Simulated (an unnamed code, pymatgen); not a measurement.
# What does TiRuS2 look like in a diffractometer?

Space group R-3m (no. 166), a = 3.2458 Å, c = 23.0707 Å.

| site | atom | x | y | z |
| --- | --- | --- | --- | --- |
| 3b | Ru | 2/3 | 1/3 | 5/6 |
| 3a | Ti | 0 | 0 | 0 |
| 6c | S | 1/3 | 2/3 | 0.7690 |

A made-up structure: cell and coordinates come from a PBE relaxation of a made-up starting structure.

Give the powder pattern for X-rays of λ = 0.6199 Å, 2θ from 0° to 35° (the 25 strongest lines; isotropic B of 0.34 Å² (Ru), 0.3 Å² (Ti) and 0.45 Å² (S)).

| 2θ (°) | d (Å) | I | hkl |
| --- | --- | --- | --- |
| 4.620 | 7.6902 | 83.0 | 003 |
| 9.247 | 3.8451 | 27.2 | 006 |
| 13.033 | 2.7311 | 100.0 | 012 |
| 14.092 | 2.5269 | 25.8 | 104 |
| 14.837 | 2.4006 | 35.7 | 015 |
| 16.666 | 2.1387 | 8.7 | 107 |
| 17.715 | 2.0129 | 46.3 | 018 |
| 18.555 | 1.9226 | 10.9 | 0 0 12 |
| 20.018 | 1.7833 | 46.1 | 1 0 10 |
| 22.020 | 1.6229 | 34.4 | 110 |
| 22.512 | 1.5879 | 9.3 | 113 |
| 23.840 | 1.5006 | 4.7 | 1 0 13 |
| 23.928 | 1.4952 | 12.6 | 116 |
| 25.186 | 1.4216 | 4.3 | 0 1 14 |
| 25.672 | 1.3952 | 13.0 | 202 |
| 26.239 | 1.3655 | 4.1 | 024 |
| 26.657 | 1.3445 | 6.0 | 205 |
| 27.961 | 1.2830 | 4.1 | 1 0 16 |
| 28.402 | 1.2634 | 10.1 | 208 |
| 28.947 | 1.2401 | 15.3 | 1 1 12 |
| 29.930 | 1.2003 | 12.1 | 0 2 10 |
| 32.239 | 1.1164 | 6.3 | 1 1 15 |
| 33.769 | 1.0672 | 7.7 | 0 1 20 |
| 34.071 | 1.0580 | 9.4 | 122 |
| 34.839 | 1.0354 | 4.9 | 125 |

The strongest lines are 012 at 13.03°, 003 at 4.62° and 018 at 17.71°. These are simulated lines (pymatgen; kinematic powder X-ray diffraction, neutral independent atoms without anomalous dispersion, Lorentz-polarisation factor of an unpolarised beam without monochromator). In this Laue class inequivalent planes fall at the same angle; a line is named by one strong member, which may differ between radiations.

Intensity goes as |F|² × multiplicity × Lorentz-polarisation factor, with F = Σ f exp(−B s²) × Σ exp 2πi(hx + ky + lz) over the elements, s = sin θ/λ (f in electrons):

| hkl | s (Å⁻¹) | Ru: f·T × phase sum | Ti: f·T × phase sum | S: f·T × phase sum | abs F | m | LP | I |
| --- | --- | --- | --- | --- | --- | --- | --- | --- |
| 012 | 0.183 | 35.50 × (3.00) | 16.41 × (3.00) | 11.41 × (1.69) | 175.0 | 6 | 152.3 | 100.0 |
| 018 | 0.248 | 31.85 × (3.00) | 14.31 × (3.00) | 9.69 × (2.51) | 162.8 | 6 | 81.4 | 46.3 |
| 1 0 13 | 0.333 | 27.67 × (-3.00) | 11.97 × (3.00) | 8.14 × (-2.90) | 70.7 | 6 | 44.0 | 4.7 |

For 012, |F| is 78 % of what all atoms in phase would give; for 1 0 13 it is 42 %.

Q: Which lines appear with neutrons of λ = 1.5402 Å between 0° and 90°, and how strong are they (lines of intensity 2 or more; isotropic B of 0.42 Å² (Ru), 0.72 Å² (Ti) and 0.55 Å² (S))?

| 2θ (°) | d (Å) | I | hkl |
| --- | --- | --- | --- |
| 11.494 | 7.6902 | 100.0 | 003 |
| 32.042 | 2.7903 | 8.9 | 101 |
| 32.757 | 2.7311 | 6.7 | 012 |
| 34.966 | 2.5634 | 2.1 | 009 |
| 37.422 | 2.4006 | 49.5 | 015 |
| 42.209 | 2.1387 | 20.6 | 107 |
| 44.987 | 2.0129 | 4.9 | 018 |
| 51.168 | 1.7833 | 9.2 | 1 0 10 |
| 54.532 | 1.6810 | 4.0 | 0 1 11 |
| 56.656 | 1.6229 | 7.8 | 110 |
| 58.021 | 1.5879 | 26.4 | 113 |
| 60.093 | 1.5380 | 6.8 | 0 0 15 |
| 61.752 | 1.5006 | 13.3 | 1 0 13 |
| 66.588 | 1.4029 | 2.4 | 021 |
| 68.336 | 1.3712 | 3.9 | 119 |
| 69.888 | 1.3445 | 16.2 | 205 |
| 73.120 | 1.2928 | 7.9 | 027 |
| 75.111 | 1.2634 | 2.1 | 208 |
| 76.775 | 1.2401 | 2.3 | 1 1 12 |
| 78.120 | 1.2221 | 6.2 | 0 1 17 |
| 79.821 | 1.2003 | 4.6 | 0 2 10 |
| 82.535 | 1.1676 | 2.1 | 2 0 11 |
| 87.233 | 1.1164 | 23.4 | 1 1 15 |
| 88.685 | 1.1018 | 7.8 | 0 2 13 |

The strongest lines are 003 at 11.49°, 015 at 37.42° and 113 at 58.02°. These are simulated lines (pymatgen; kinematic powder neutron diffraction, constant wavelength, bound coherent scattering lengths of natural elements, Lorentz factor 1/(sin² θ cos θ), nuclear scattering alone). In this Laue class inequivalent planes fall at the same angle; a line is named by one strong member, which may differ between radiations.

Scattering powers: Ru Z = 44, b = 7.03 fm, Ti Z = 22, b = -3.438 fm and S Z = 16, b = 2.847 fm. Ti scatters neutrons with a negative length.

Measured cost of the runs behind these results (TiRuS2), all on 4 threads of Arm Neoverse V1, shared host:

| program | run | level | atoms | k-mesh | cutoff | wall time |
| --- | --- | --- | --- | --- | --- | --- |
| pymatgen | X-ray powder pattern | – | – | – | – | 1.4 s |
| pymatgen | neutron powder pattern | – | – | – | – | 1.6 s |
| unnamed code | cell relaxation | PBE | 4 | 9×9×9 | 420 eV | 20 s |

[A formula made up here can match a known compound.]
